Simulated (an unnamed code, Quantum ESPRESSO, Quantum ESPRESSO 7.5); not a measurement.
# Ballistic transmission: B chain with one P atom in line

Wanted: the transmission near the Fermi level and the conductance of this junction: B chain with one P atom in line.

Program: Quantum ESPRESSO 7.5. Level of theory: plane-wave DFT, PBEsol, GBRV ultrasoft pseudopotentials (cross-check by the unnamed code with PAW datasets). Results are calculated unless marked as measured.

## Step 1: Set-up

The cell holds 13 atoms: 12 B and 1 P. Its edges and angles: a = 7.500 Å, b = 7.500 Å, c = 20.613 Å, α = 90.0°, β = 90.0°, γ = 90.0°. Regions: left lead, 6 atoms (6 B); channel, 1 atom (1 P); right lead, 6 atoms (6 B). Vacuum lies along a and b. The structure is stacked along c, and the current runs across the ab planes.

## Step 2: Self-consistent run

One periodic cell holds a stretch of lead, the junction and more lead; the atoms stay as built.

Input file scf.in:

```
&control
  prefix = 'scf'
  outdir = './out'
  pseudo_dir = './pseudo'
  calculation = 'scf'
  tprnfor = .true.
/
&system
  ibrav = 0
  nat = 13
  ntyp = 2
  ecutwfc = 34
  ecutrho = 170
  occupations = 'smearing'
  smearing = 'mv'
  degauss = 0.01
/
&electrons
  conv_thr = 1e-07
  mixing_beta = 0.25
  electron_maxstep = 120
  mixing_mode = 'local-TF'
/
ATOMIC_SPECIES
  B   10.8100  b_pbesol_v1.4.uspp.F.UPF
  P   30.9738  p_pbesol_v1.5.uspp.F.UPF
CELL_PARAMETERS angstrom
  7.50000000000000 0.00000000000000 0.00000000000000
  0.00000000000000 7.50000000000000 0.00000000000000
  0.00000000000000 0.00000000000000 20.61300000000000
ATOMIC_POSITIONS crystal
  B   0.500000000000 0.500000000000 0.000000000000
  B   0.500000000000 0.500000000000 0.075195265124
  B   0.500000000000 0.500000000000 0.150390530248
  B   0.500000000000 0.500000000000 0.225585795372
  B   0.500000000000 0.500000000000 0.300781060496
  B   0.500000000000 0.500000000000 0.375976325620
  P   0.500000000000 0.500000000000 0.462402367438
  B   0.500000000000 0.500000000000 0.548828409256
  B   0.500000000000 0.500000000000 0.624023674380
  B   0.500000000000 0.500000000000 0.699218939504
  B   0.500000000000 0.500000000000 0.774414204628
  B   0.500000000000 0.500000000000 0.849609469752
  B   0.500000000000 0.500000000000 0.924804734876
K_POINTS automatic
  1 1 3 0 0 0
```

Launch:

```console
$ OMP_NUM_THREADS=1 mpirun -n 2 pw.x -nk 1 -in scf.in > scf.out
```

What it wrote:

```text
Program PWSCF v.7.5 starts
[citation notice left out]

     Parallel version (MPI & OpenMP), running on       2 processor cores
     Number of MPI processes:                 2
     Threads/MPI process:                     1

     MPI processes distributed on     1 nodes
[...]
Current dimensions of program PWSCF are:
     Max number of different atomic species (ntypx) = 10
     Max number of k-points (npk) =  40000
     Max angular momentum in pseudopotentials (lmaxx) =  4
     Message from routine setup:
     using ibrav=0 with symmetry is DISCOURAGED, use correct ibrav instead

     R & G space division:  proc/nbgrp/npool/nimage =       2
     Subspace diagonalization in iterative solution of the eigenvalue problem:
     a serial algorithm will be used

     Parallelization info
     --------------------
     sticks:   dense  smooth     PW     G-vecs:    dense   smooth      PW
     Min        1354    1088    276               146400   104726   13450
     Max        1355    1089    277               146413   104731   13455
     Sum        2709    2177    553               292813   209457   26905

     Using Slab Decomposition

     bravais-lattice index     =            0
     lattice parameter (alat)  =      14.1729  a.u.
     unit-cell volume          =    7824.5673 (a.u.)^3
     number of atoms/cell      =           13
     number of atomic types    =            2
     number of electrons       =        41.00
     number of Kohn-Sham states=           25
     kinetic-energy cutoff     =      34.0000  Ry
     charge density cutoff     =     170.0000  Ry
     scf convergence threshold =      1.0E-07
     mixing beta               =       0.2500
     number of iterations used =            8  local-TF  mixing
     Exchange-correlation= SLA  PW   PSX  PSC
                           (   1   4  10   8   0   0   0)

     celldm(1)=  14.172946  celldm(2)=   0.000000  celldm(3)=   0.000000
     celldm(4)=   0.000000  celldm(5)=   0.000000  celldm(6)=   0.000000

     crystal axes: (cart. coord. in units of alat)
               a(1) = (   1.000000   0.000000   0.000000 )
               a(2) = (   0.000000   1.000000   0.000000 )
               a(3) = (   0.000000   0.000000   2.748400 )

     reciprocal axes: (cart. coord. in units 2 pi/alat)
               b(1) = (  1.000000  0.000000  0.000000 )
               b(2) = (  0.000000  1.000000  0.000000 )
               b(3) = (  0.000000  0.000000  0.363848 )

     PseudoPot. # 1 for B  read from file:
     ./pseudo/b_pbesol_v1.4.uspp.F.UPF
     Pseudo is Ultrasoft + core correction, Zval =  3.0
     Generated by new atomic code, or converted to UPF format
     Using radial grid of  781 points,  4 beta functions with:
                l(1) =   0
                l(2) =   0
                l(3) =   1
                l(4) =   1
     Q(r) pseudized with  8 coefficients,  rinner =    1.100   1.100   1.100

     PseudoPot. # 2 for P  read from file:
     ./pseudo/p_pbesol_v1.5.uspp.F.UPF
     Pseudo is Ultrasoft + core correction, Zval =  5.0
     Generated by new atomic code, or converted to UPF format
     Using radial grid of  903 points,  6 beta functions with:
                l(1) =   0
                l(2) =   0
                l(3) =   1
                l(4) =   1
                l(5) =   2
                l(6) =   2
     Q(r) pseudized with  8 coefficients,  rinner =    1.300   1.300   1.300
                                                       1.300   1.300

     atomic species   valence    mass     pseudopotential
     B                 3.00    10.81000     B ( 1.00)
     P                 5.00    30.97380     P ( 1.00)

      8 Sym. Ops. (no inversion) found

   Cartesian axes

     site n.     atom                  positions (alat units)
         1        B      tau(   1) = (   0.5000000   0.5000000   0.0000000  )
         2        B      tau(   2) = (   0.5000000   0.5000000   0.2066667  )
         3        B      tau(   3) = (   0.5000000   0.5000000   0.4133333  )
         4        B      tau(   4) = (   0.5000000   0.5000000   0.6200000  )
         5        B      tau(   5) = (   0.5000000   0.5000000   0.8266667  )
         6        B      tau(   6) = (   0.5000000   0.5000000   1.0333333  )
         7        P      tau(   7) = (   0.5000000   0.5000000   1.2708667  )
         8        B      tau(   8) = (   0.5000000   0.5000000   1.5084000  )
         9        B      tau(   9) = (   0.5000000   0.5000000   1.7150667  )
        10        B      tau(  10) = (   0.5000000   0.5000000   1.9217333  )
        11        B      tau(  11) = (   0.5000000   0.5000000   2.1284000  )
        12        B      tau(  12) = (   0.5000000   0.5000000   2.3350667  )
        13        B      tau(  13) = (   0.5000000   0.5000000   2.5417333  )

     number of k points=     2  Marzari-Vanderbilt smearing, width (Ry)=  0.0100
                       cart. coord. in units 2pi/alat
        k(    1) = (   0.0000000   0.0000000   0.0000000), wk =   0.6666667
        k(    2) = (   0.0000000   0.0000000   0.1212827), wk =   1.3333333

     Dense  grid:   292813 G-vectors     FFT dimensions: (  60,  60, 162)

     Smooth grid:   209457 G-vectors     FFT dimensions: (  54,  54, 150)

     Estimated max dynamical RAM per process >     617.58 MB

     Estimated total dynamical RAM >       1.21 GB

     Initial potential from superposition of free atoms

     starting charge      40.9964, renormalised to      41.0000

     negative rho (up, down):  7.755E-07 0.000E+00
     Starting wfcs are   52 randomized atomic wfcs

     total cpu time spent up to now is        2.1 secs

     per-process dynamical memory:   121.5 Mb

     Self-consistent Calculation

     iteration #  1     ecut=    34.00 Ry     beta= 0.25
     Davidson diagonalization with overlap
     ethr =  1.00E-02,  avg # of iterations =  2.0

     total cpu time spent up to now is        5.8 secs

     total energy              =     -90.47189192 Ry
     estimated scf accuracy    <       2.30565035 Ry

     iteration #  2     ecut=    34.00 Ry     beta= 0.25
[...]
total energy              =     -89.95104214 Ry
     estimated scf accuracy    <       1.43803338 Ry

     iteration #  3     ecut=    34.00 Ry     beta= 0.25
[...]
total energy              =     -90.01941706 Ry
     estimated scf accuracy    <       0.14082752 Ry

     iteration #  4     ecut=    34.00 Ry     beta= 0.25
[...]
total energy              =     -90.03028867 Ry
     estimated scf accuracy    <       0.08713617 Ry

     iteration #  5     ecut=    34.00 Ry     beta= 0.25
[...]
total energy              =     -90.00453373 Ry
     estimated scf accuracy    <       0.05744329 Ry

     iteration #  6     ecut=    34.00 Ry     beta= 0.25
[...]
total energy              =     -90.01376301 Ry
     estimated scf accuracy    <       0.01368373 Ry

     iteration #  7     ecut=    34.00 Ry     beta= 0.25
[...]
total energy              =     -90.01594697 Ry
     estimated scf accuracy    <       0.00795923 Ry

     iteration #  8     ecut=    34.00 Ry     beta= 0.25
[...]
Minimization algorithm failed to find Fermi energy: reverting to bisection
     Possible cause: smearing is larger than the electronic band-gap.

     negative rho (up, down):  1.767E-05 0.000E+00

[...]
total energy              =     -90.01619163 Ry
     estimated scf accuracy    <       0.00342979 Ry

     iteration #  9     ecut=    34.00 Ry     beta= 0.25
[...]
Minimization algorithm failed to find Fermi energy: reverting to bisection
     Possible cause: smearing is larger than the electronic band-gap.

     negative rho (up, down):  3.852E-07 0.000E+00

[...]
total energy              =     -90.01644117 Ry
     estimated scf accuracy    <       0.00140055 Ry

     iteration # 10     ecut=    34.00 Ry     beta= 0.25
[...]
Minimization algorithm failed to find Fermi energy: reverting to bisection
     Possible cause: smearing is larger than the electronic band-gap.

     negative rho (up, down):  9.160E-06 0.000E+00

[...]
total energy              =     -90.01680609 Ry
     estimated scf accuracy    <       0.00069695 Ry

     iteration # 11     ecut=    34.00 Ry     beta= 0.25
[...]
negative rho (up, down):  3.075E-06 0.000E+00

[...]
total energy              =     -90.01693920 Ry
     estimated scf accuracy    <       0.00008440 Ry

     iteration # 12     ecut=    34.00 Ry     beta= 0.25
[...]
negative rho (up, down):  1.771E-05 0.000E+00

[...]
total energy              =     -90.01706025 Ry
     estimated scf accuracy    <       0.00002831 Ry

     iteration # 13     ecut=    34.00 Ry     beta= 0.25
[...]
negative rho (up, down):  1.197E-05 0.000E+00

[...]
total energy              =     -90.01709429 Ry
     estimated scf accuracy    <       0.00002993 Ry

     iteration # 14     ecut=    34.00 Ry     beta= 0.25
[...]
negative rho (up, down):  3.068E-05 0.000E+00

[...]
total energy              =     -90.01710410 Ry
     estimated scf accuracy    <       0.00001637 Ry

     iteration # 15     ecut=    34.00 Ry     beta= 0.25
[...]
negative rho (up, down):  1.444E-05 0.000E+00

[...]
total energy              =     -90.01709855 Ry
     estimated scf accuracy    <       0.00001084 Ry

     iteration # 16     ecut=    34.00 Ry     beta= 0.25
[...]
negative rho (up, down):  2.040E-05 0.000E+00

[...]
total energy              =     -90.01710144 Ry
     estimated scf accuracy    <       0.00000221 Ry

     iteration # 17     ecut=    34.00 Ry     beta= 0.25
[...]
negative rho (up, down):  2.176E-05 0.000E+00

[...]
total energy              =     -90.01710149 Ry
     estimated scf accuracy    <       0.00000033 Ry

     iteration # 18     ecut=    34.00 Ry     beta= 0.25
[...]
negative rho (up, down):  2.138E-05 0.000E+00

[...]
total energy              =     -90.01710153 Ry
     estimated scf accuracy    <       0.00000015 Ry

     iteration # 19     ecut=    34.00 Ry     beta= 0.25
[...]
negative rho (up, down):  2.048E-05 0.000E+00

[...]
End of self-consistent calculation

          k = 0.0000 0.0000 0.0000 ( 26225 PWs)   bands (ev):

   -15.5461 -12.4568 -12.4088 -11.9217 -11.9173 -10.9836 -10.9574  -9.8138
    -9.6239  -8.5602  -8.1514  -7.4003  -7.0445  -6.2755  -6.2755  -5.2215
    -5.2215  -5.1250  -5.1250  -4.2895  -4.2895  -4.2254  -4.2254  -2.6749
    -2.6749

          k = 0.0000 0.0000 0.1213 ( 26184 PWs)   bands (ev):

   -15.5461 -12.4950 -12.3137 -12.1427 -11.6469 -11.3276 -10.5832 -10.1576
    -9.2958  -8.7899  -7.9876  -7.4777  -7.0216  -6.2752  -6.2752  -5.2915
    -5.2915  -4.9568  -4.9568  -4.6430  -4.6430  -3.7910  -3.7910  -3.2378
    -3.2378

     the Fermi energy is    -4.3517 ev

!    total energy              =     -90.01710155 Ry
     estimated scf accuracy    <       0.00000002 Ry
     smearing contrib. (-TS)   =      -0.00024571 Ry
     internal energy E=F+TS    =     -90.01685584 Ry

     The total energy is F=E-TS. E is the sum of the following terms:
     one-electron contribution =    -132.45093858 Ry
     hartree contribution      =      71.27575572 Ry
     xc contribution           =     -38.57118424 Ry
     ewald contribution        =       9.72951127 Ry

     convergence has been achieved in  19 iterations

     negative rho (up, down):  2.048E-05 0.000E+00

     Forces acting on atoms (cartesian axes, Ry/au):

     atom    1 type  1   force =     0.00000000    0.00000000   -0.00257352
     atom    2 type  1   force =     0.00000000    0.00000000   -0.00190747
     atom    3 type  1   force =     0.00000000    0.00000000    0.00550626
     atom    4 type  1   force =     0.00000000    0.00000000    0.00448574
     atom    5 type  1   force =     0.00000000    0.00000000    0.00004678
     atom    6 type  1   force =     0.00000000    0.00000000    0.05522643
     atom    7 type  2   force =     0.00000000    0.00000000    0.00002224
     atom    8 type  1   force =     0.00000000    0.00000000   -0.05524560
     atom    9 type  1   force =     0.00000000    0.00000000    0.00001856
     atom   10 type  1   force =     0.00000000    0.00000000   -0.00454369
     atom   11 type  1   force =     0.00000000    0.00000000   -0.00561110
     atom   12 type  1   force =     0.00000000    0.00000000    0.00189521
     atom   13 type  1   force =     0.00000000    0.00000000    0.00268017

     Total force =     0.078903     Total SCF correction =     0.000132

[...]
=------------------------------------------------------------------------------=
   JOB DONE.
=------------------------------------------------------------------------------=
```

The job ended after 65 s (2 MPI ranks of Arm Neoverse V1, shared host; peak memory 1.2 GiB; 2.2 min of CPU time).

This step gave:

```
free energy  : -1224.7451 eV
Fermi energy : -4.352 eV
```

The program's own clock; routines nest. Time by routine:

| routine | wall time (s) | calls |
| --- | --- | --- |
| PWSCF | 64.22 | 1 |
| electrons | 60.91 | 1 |
| c_bands | 21.11 | 19 |
| cegterg | 20.43 | 38 |
| h_psi | 17.21 | 136 |
| fftw | 15.92 | 5642 |
| sum_band | 15.82 | 19 |
| vloc_psi | 14.08 | 136 |
| newd | 11.41 | 20 |
| mix_rho | 10.94 | 19 |
| ffts | 7 | 1781 |
| calbec | 2.3 | 182 |
| v_of_rho | 2.14 | 20 |
| init_run | 1.98 | 1 |

The run needed 19 iterations to bring the estimated error under 1e-07 Ry; the largest force on any atom, held or free, is 1.42 eV/Å.

[end of part 1 of 4]

[Logs are printed without paths, hosts, clocks, repeated set-up lines and the standing remarks that a program may print on its own settings, such as how far it seeks lower states.]

[Hosts, paths, dates, database ids (printed as entryN), source tags and the programs' standing remarks are cut or masked in the printed files.]

[Maps of the electrostatic potential energy from the unnamed code leave out the sawtooth potential of an applied field or a dipole correction, so their vacuum need not be flat; planar profiles and work functions include it.]
